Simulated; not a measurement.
# How the conductance of TiC/AlN/NbN changes with thickness, part 5 of 8

Wanted: T(E), the conductance and its decay constant for TiC/AlN/NbN. The lower electrode is TiC rock salt(001), the upper one NbN rock salt(001); the barrier is AlN zinc blende(001) (N and Al faces). In the first transport cell, after relaxation, the nearest pair of electrode and barrier is Ti–N at 2.26 Å, at a slant, at the lower face and N–Al at 3.25 Å, at a slant, at the upper one. All share a net of side 3.087 Å, which strains the lower electrode by +0.8 %, the upper one by -1.2 % and the barrier by -0.8 %, against typed lattice constants near PBE's. The first steps treat the bulk electrodes alone.

PBE DFT, plane waves, PAW files (the session's first sound run).

So far, transmission at the Fermi level (a spin, zone mean): step 5 (transmission over a wide range of energy) 8.2e-4; step 6 (52 atoms, atomic planes in the barrier 4, gap between the …) 0.0156. Also channels of the lower lead: step 5 0.347.

## (7) Conductance on a fine mesh, atomic planes in the barrier 6, gap between the electrodes 10.18 Å

Level of this step: PBE DFT, plane waves, PAW files; ballistic transmission by layer matching between semi-infinite leads.

System of this step: TiC/AlN/NbN. The cell holds 54 atoms: 12 C, 12 Ti, 15 N, 3 Al and 12 Nb. Cell: a = 3.087 Å, b = 3.087 Å, c = 72.351 Å, α = 90.0°, β = 90.0°, γ = 90.0°. Regions: left electrode, 24 atoms (12 C and 12 Ti); barrier, 6 atoms (3 N and 3 Al); right electrode, 24 atoms (12 N and 12 Nb). Vacuum lies along c.

Barrier layers are added or taken out in the middle, and the relaxed faces stay.

File input.yaml:

```yaml
crystal:
  lattice:
    - [3.087, 0.0, 0.0]
    - [0.0, 3.087, 0.0]
    - [0.0, 0.0, 72.3514182771]
  atoms:
    - { symbol: C, position: [0.5, 0.5, 0.0967500039] }
    - { symbol: Ti, position: [0.0, 0.0, 0.0967500039] }
    - { symbol: C, position: [0.0, 0.0, 0.1265859562] }
    - { symbol: Ti, position: [0.5, 0.5, 0.1265859562] }
    - { symbol: C, position: [0.5, 0.5, 0.1564219085] }
    - { symbol: Ti, position: [0.0, 0.0, 0.1564219085] }
    - { symbol: C, position: [0.0, 0.0, 0.1862578608] }
    - { symbol: Ti, position: [0.5, 0.5, 0.1862578608] }
    - { symbol: C, position: [0.5, 0.5, 0.2160938131] }
    - { symbol: Ti, position: [0.0, 0.0, 0.2160938131] }
    - { symbol: C, position: [0.0, 0.0, 0.2459297654] }
    - { symbol: Ti, position: [0.5, 0.5, 0.2459297654] }
    - { symbol: C, position: [0.5, 0.5, 0.2757657177] }
    - { symbol: Ti, position: [0.0, 0.0, 0.2757657177] }
    - { symbol: C, position: [0.0, 0.0, 0.30560167] }
    - { symbol: Ti, position: [0.5, 0.5, 0.30560167] }
    - { symbol: C, position: [0.5, 0.5, 0.3354376223] }
    - { symbol: Ti, position: [0.0, 0.0, 0.3354376223] }
    - { symbol: C, position: [0.0, 0.0, 0.3652735746] }
    - { symbol: Ti, position: [0.5, 0.5, 0.3652735746] }
    - { symbol: C, position: [0.5, 0.5, 0.3951095269] }
    - { symbol: Ti, position: [0.0, 0.0, 0.3951095269] }
    - { symbol: C, position: [0.0, 0.0, 0.424151597] }
    - { symbol: Ti, position: [0.5, 0.5, 0.4249573598] }
    - { symbol: "N", position: [0.5, 0.0, 0.4476797595] }
    - { symbol: Al, position: [0.5, 0.5, 0.4632270737] }
    - { symbol: "N", position: [0.0, 0.5, 0.4786651464] }
    - { symbol: Al, position: [0.0, 0.0, 0.4939647056] }
    - { symbol: "N", position: [0.5, 0.0, 0.5093140075] }
    - { symbol: Al, position: [0.5, 0.5, 0.5251945998] }
    - { symbol: "N", position: [0.0, 0.5, 0.5647430072] }
    - { symbol: Nb, position: [0.5, 0.0, 0.5657579408] }
    - { symbol: "N", position: [0.5, 0.0, 0.5959483761] }
    - { symbol: Nb, position: [0.0, 0.5, 0.5959483761] }
    - { symbol: "N", position: [0.0, 0.5, 0.6266785381] }
    - { symbol: Nb, position: [0.5, 0.0, 0.6266785381] }
    - { symbol: "N", position: [0.5, 0.0, 0.6574087001] }
    - { symbol: Nb, position: [0.0, 0.5, 0.6574087001] }
    - { symbol: "N", position: [0.0, 0.5, 0.6881388621] }
    - { symbol: Nb, position: [0.5, 0.0, 0.6881388621] }
    - { symbol: "N", position: [0.5, 0.0, 0.7188690241] }
    - { symbol: Nb, position: [0.0, 0.5, 0.7188690241] }
    - { symbol: "N", position: [0.0, 0.5, 0.7495991861] }
    - { symbol: Nb, position: [0.5, 0.0, 0.7495991861] }
    - { symbol: "N", position: [0.5, 0.0, 0.7803293481] }
    - { symbol: Nb, position: [0.0, 0.5, 0.7803293481] }
    - { symbol: "N", position: [0.0, 0.5, 0.8110595101] }
    - { symbol: Nb, position: [0.5, 0.0, 0.8110595101] }
    - { symbol: "N", position: [0.5, 0.0, 0.8417896721] }
    - { symbol: Nb, position: [0.0, 0.5, 0.8417896721] }
    - { symbol: "N", position: [0.0, 0.5, 0.8725198341] }
    - { symbol: Nb, position: [0.5, 0.0, 0.8725198341] }
    - { symbol: "N", position: [0.5, 0.0, 0.9032499961] }
    - { symbol: Nb, position: [0.0, 0.5, 0.9032499961] }
kpoints:
  mp_grid: { grid: [10, 10, 1] }
scf:
  occupations: { method: fermi_dirac, width: 0.1 }
  max_iter: 150
hamiltonian:
  xc: pbe
output:
  transmission:
    kmesh: [26, 26]
    e_range: [-0.26, 0.27]
    de: 0.0375
    leads: [[10, 12], [42, 44]]
```

Command:

```bash
dft run input.yaml --threads 4 --pin off --max-ram 12288MiB --backend cpu --events-out ev --progress --plain --runs-dir out
```

Numbers of over 12 decimals in the logs are rounded to 6 here.

Output:

```text
[...]
Crystal: 54 atoms, lattice volume = 689.478 Å³
Basis set: ecut = 420 eV, 13553 PW (Γ)
Bands: 270, of which v1, the nominal top of the filled ones, is band 216 counted from 1 (215 counted from 0)
Symmetry: 4 space group operations
[...]
k-points: 36 of 100
[...]
SCF iter   1: F=—  HF=-95051.240178 eV  |F-HF|=—  |Δ(HF+E_count)|=         —  Δρ=9.92e-3  dr2=2.00e2  ethr=1.77e-3  ⟨swp⟩=7.5  Hψ=44276  notcnv=0  defer=2
[...]
SCF iter  11: F=-95050.846381 eV  HF=-95050.846381 eV  |F-HF|=3.05e-8  |Δ(HF+E_count)|=   1.35e-9  Δρ=1.45e-6  dr2=3.83e-8  ethr=2.31e-11  ⟨swp⟩=11.0  Hψ=25755  notcnv=0
SCF 1 converged in 11 iterations: F = -95050.846381 eV  dr2 = 3.83e-8
[...]
transmission: 1139 of 11368 steps passed
transmission: 2275 of 11368 steps passed
[...]
transmission: 11368 of 11368 steps passed
SCF converged after 11 iterations
Free energy (F): -95050.846381 eV
[...]
Internal energy: -95050.259844 eV  (E = F + TS)
E sigma→0 (E₀):  -95050.553113 eV
Entropy (-TS):   -0.586536 eV (-10.862 meV/atom)
Fermi energy:    12.967790 eV
[...]
--- Band table (eV; the first three rows and the last of 36) ---
  k-point 0: bands = [... 212 lower, 12.5856, 12.6287, 12.6375, 12.7119, 12.7169, 12.7345, 12.7368, 12.7641, ... 50 higher]
  k-point 1: bands = [... 212 lower, 12.3553, 12.3934, 12.3963, 12.5759, 12.6076, 12.6395, 12.7007, 12.7287, ... 50 higher]
  k-point 2: bands = [... 212 lower, 11.9759, 11.9918, 12.0887, 12.1764, 12.1838, 12.2289, 12.2361, 12.2402, ... 50 higher]
  k-point 35: bands = [... 212 lower, 12.4281, 12.5389, 12.6101, 12.7018, 12.8782, 12.9451, 13.0578, 13.1507, ... 50 higher]
--- Transmission ---
  basis      : 89 plane waves across, 58 finite elements along
  points     : 196, standing for a mesh of 26 x 26
[...]
filled         : 1.7 meV under the level at which it is neutral
    channels       : 3.757396e-1 a spin
[...]
slowest decay  : 0.0217 /Å at (0.5000, 0.4615)
[...]
filled         : 18.2 meV over the level at which it is neutral
    channels       : 1.801775e0 a spin
[...]
slowest decay  : 0.0075 /Å at (0.5000, 0.3462)
  junction   : crystal 0 to crystal 1, 18.17 to 52.42 Å
    transmission   : 2.368967e-3 a spin
[...]
resistance     : 5.4548e-1 Ω µm² beyond half of each lead's own
```

It took 14 min on 4 threads of Arm Neoverse V2, shared host; peak memory 6.8 GiB; 52 min of CPU time.

This step gave:

| Property | Result |
| --- | --- |
| free energy | -95050.8464 eV |
| Fermi energy | 12.97 eV |
| transmission at the Fermi level (a spin, zone mean) | 0.002369 |
| potential step in the lower lead | 2.3 meV |
| potential step in the upper lead | 10.3 meV |
| junction conductance | 1.83e12 S/m² |
| error estimates by source, in the log's order | 0.2, 0.7, 27, 13.7, 2.9 % |
| resistance-area product beyond the leads | 0.5455 Ω um² |

One spin. Table of transmission, zone mean by energy, zero at the Fermi level:

```
energy (eV)  transmission, zone mean
     -0.260                  0.00161
     -0.223                   9.3e-4
     -0.185                  0.00293
     -0.147                  0.00182
     -0.110                  0.00162
     -0.072                  0.00189
     -0.035                  0.00207
      0.003                  0.00237
      0.040                  0.00225
      0.077                  0.00276
      0.115                  0.00270
      0.152                  0.00289
      0.190                  0.00299
      0.228                  0.00290
      0.265                  0.00338
```

One spin. Open channels, zone mean against energy, zero at the Fermi level:

```
energy (eV)  lower lead  upper lead
     -0.260       0.402        1.71
     -0.223       0.385        1.77
     -0.185       0.361        1.78
     -0.147       0.343        1.72
     -0.110       0.328        1.75
     -0.072       0.322        1.82
     -0.035       0.340        1.84
      0.003       0.376        1.80
      0.040       0.399        1.76
      0.077       0.388        1.81
      0.115       0.405        1.87
      0.152       0.411        1.94
      0.190       0.435        1.96
      0.228       0.435        1.97
      0.265       0.447        1.99
```

Transmission over k1 and k2. At 0.0025 eV from the Fermi level.

Ten even steps from '_' (0.0000) to '@' (0.0560):
```
____--__________________________________________--__
____________________________________________________
____::..______________________________________..::__
______##______________________________________##____
______==______________________________________==____
____________________________________________________
____________________________________________________
____________________________________________________
____________________________________________________
____________________::..______..::__________________
____________________----==--==----__________________
______________________%%######%%____________________
______________________##@@@@@@##____________________
______________________%%######%%____________________
____________________----==--==----__________________
____________________::..______..::__________________
____________________________________________________
____________________________________________________
____________________________________________________
____________________________________________________
______==______________________________________==____
______##______________________________________##____
____::..______________________________________..::__
____________________________________________________
____--__________________________________________--__
____________________________________________________
```
Columns: k1 (b1) from -0.5 to 0.462; rows upwards: k2 (b2) from -0.5 to 0.462.

G = 1.8e12 S/m² (1/G = 0.547 Ω µm²), 0.16 times the step before of this kind. The largest error estimate is 27 %, from the mesh across the current. In the worse lead the potential repeats within 10 meV, which the program lets pass, though it still puts 14 % of error on the junction's conductance through them.

## (8) Conductance on a fine mesh, 56 atoms

System of this step: TiC/AlN/NbN. The cell holds 56 atoms: 12 C, 12 Ti, 16 N, 4 Al and 12 Nb. Cell: a = 3.087 Å, b = 3.087 Å, c = 74.570 Å, α = 90.0°, β = 90.0°, γ = 90.0°. Regions: left electrode, 24 atoms (12 C and 12 Ti); barrier, 8 atoms (4 N and 4 Al); right electrode, 24 atoms (12 N and 12 Nb). Vacuum lies along c.

Barrier layers are added or taken out in the middle, and the relaxed faces stay.

File input.yaml:

```yaml
crystal:
  lattice:
    - [3.087, 0.0, 0.0]
    - [0.0, 3.087, 0.0]
    - [0.0, 0.0, 74.5704207575]
  atoms:
    - { symbol: C, position: [0.5, 0.5, 0.0938710004] }
    - { symbol: Ti, position: [0.0, 0.0, 0.0938710004] }
    - { symbol: C, position: [0.0, 0.0, 0.1228191201] }
    - { symbol: Ti, position: [0.5, 0.5, 0.1228191201] }
    - { symbol: C, position: [0.5, 0.5, 0.1517672398] }
    - { symbol: Ti, position: [0.0, 0.0, 0.1517672398] }
    - { symbol: C, position: [0.0, 0.0, 0.1807153595] }
    - { symbol: Ti, position: [0.5, 0.5, 0.1807153595] }
    - { symbol: C, position: [0.5, 0.5, 0.2096634792] }
    - { symbol: Ti, position: [0.0, 0.0, 0.2096634792] }
    - { symbol: C, position: [0.0, 0.0, 0.2386115989] }
    - { symbol: Ti, position: [0.5, 0.5, 0.2386115989] }
    - { symbol: C, position: [0.5, 0.5, 0.2675597185] }
    - { symbol: Ti, position: [0.0, 0.0, 0.2675597185] }
    - { symbol: C, position: [0.0, 0.0, 0.2965078382] }
    - { symbol: Ti, position: [0.5, 0.5, 0.2965078382] }
    - { symbol: C, position: [0.5, 0.5, 0.3254559579] }
    - { symbol: Ti, position: [0.0, 0.0, 0.3254559579] }
    - { symbol: C, position: [0.0, 0.0, 0.3544040776] }
    - { symbol: Ti, position: [0.5, 0.5, 0.3544040776] }
    - { symbol: C, position: [0.5, 0.5, 0.3833521973] }
    - { symbol: Ti, position: [0.0, 0.0, 0.3833521973] }
    - { symbol: C, position: [0.0, 0.0, 0.4115300584] }
    - { symbol: Ti, position: [0.5, 0.5, 0.412311844] }
    - { symbol: "N", position: [0.5, 0.0, 0.4343580901] }
    - { symbol: Al, position: [0.5, 0.5, 0.4494427606] }
    - { symbol: "N", position: [0.0, 0.5, 0.4644214405] }
    - { symbol: Al, position: [0.0, 0.0, 0.4792657285] }
    - { symbol: "N", position: [0.5, 0.0, 0.4941787607] }
    - { symbol: Al, position: [0.5, 0.5, 0.5090228689] }
    - { symbol: "N", position: [0.0, 0.5, 0.5239154195] }
    - { symbol: Al, position: [0.0, 0.0, 0.5393234508] }
    - { symbol: "N", position: [0.5, 0.0, 0.5776950107] }
    - { symbol: Nb, position: [0.0, 0.5, 0.5786797427] }
    - { symbol: "N", position: [0.0, 0.5, 0.607971797] }
    - { symbol: Nb, position: [0.5, 0.0, 0.607971797] }
    - { symbol: "N", position: [0.5, 0.0, 0.6377875173] }
    - { symbol: Nb, position: [0.0, 0.5, 0.6377875173] }
    - { symbol: "N", position: [0.0, 0.5, 0.6676032375] }
    - { symbol: Nb, position: [0.5, 0.0, 0.6676032375] }
    - { symbol: "N", position: [0.5, 0.0, 0.6974189578] }
    - { symbol: Nb, position: [0.0, 0.5, 0.6974189578] }
    - { symbol: "N", position: [0.0, 0.5, 0.727234678] }
    - { symbol: Nb, position: [0.5, 0.0, 0.727234678] }
    - { symbol: "N", position: [0.5, 0.0, 0.7570503983] }
    - { symbol: Nb, position: [0.0, 0.5, 0.7570503983] }
    - { symbol: "N", position: [0.0, 0.5, 0.7868661185] }
    - { symbol: Nb, position: [0.5, 0.0, 0.7868661185] }
    - { symbol: "N", position: [0.5, 0.0, 0.8166818388] }
    - { symbol: Nb, position: [0.0, 0.5, 0.8166818388] }
    - { symbol: "N", position: [0.0, 0.5, 0.846497559] }
    - { symbol: Nb, position: [0.5, 0.0, 0.846497559] }
    - { symbol: "N", position: [0.5, 0.0, 0.8763132793] }
    - { symbol: Nb, position: [0.0, 0.5, 0.8763132793] }
    - { symbol: "N", position: [0.0, 0.5, 0.9061289996] }
    - { symbol: Nb, position: [0.5, 0.0, 0.9061289996] }
kpoints:
  mp_grid: { grid: [10, 10, 1] }
scf:
  occupations: { method: fermi_dirac, width: 0.1 }
  max_iter: 150
hamiltonian:
  xc: pbe
output:
  transmission:
    kmesh: [26, 26]
    e_range: [-0.26, 0.27]
    de: 0.0375
    leads: [[10, 12], [44, 46]]
```

Output:

```text
[...]
Crystal: 56 atoms, lattice volume = 710.624 Å³
Basis set: ecut = 420 eV, 13969 PW (Γ)
Bands: 276, of which v1, the nominal top of the filled ones, is band 220 counted from 1 (219 counted from 0)
Symmetry: 4 space group operations
[...]
k-points: 36 of 100
[...]
channels       : 3.757396e-1 a spin
[...]
slowest decay  : 0.0223 /Å at (0.5000, 0.4615)
[...]
filled         : 18.5 meV over the level at which it is neutral
    channels       : 1.801775e0 a spin
[...]
slowest decay  : 0.0074 /Å at (0.5000, 0.3462)
  junction   : crystal 0 to crystal 1, 18.17 to 54.64 Å
    transmission   : 7.919619e-4 a spin
[...]
resistance     : 1.5561e0 Ω µm² beyond half of each lead's own
[key lines of the parts left out:]
SCF converged after 11 iterations
Free energy (F): -95975.050270 eV
Fermi energy:    12.849039 eV
```

Wall time 14 min (4 threads); peak memory 7.1 GiB.

G = 6.4e11 S/m² (1/G = 1.56 Ω µm²), 0.35 times the step before of this kind. The largest error estimate is 39 %, from the mesh across the current. In the worse lead the potential repeats within 10 meV, which the program lets pass, though it still puts 8.5 % of error on the junction's conductance through them.

(Continued in part 6 of 8.)

[Logs are printed without paths, hosts, clocks, repeated set-up lines and the standing remarks that a program may print on its own settings, such as how far it seeks lower states.]

[Hosts, paths, dates, database ids (printed as entryN), source tags and the programs' standing remarks are cut or masked in the printed files.]
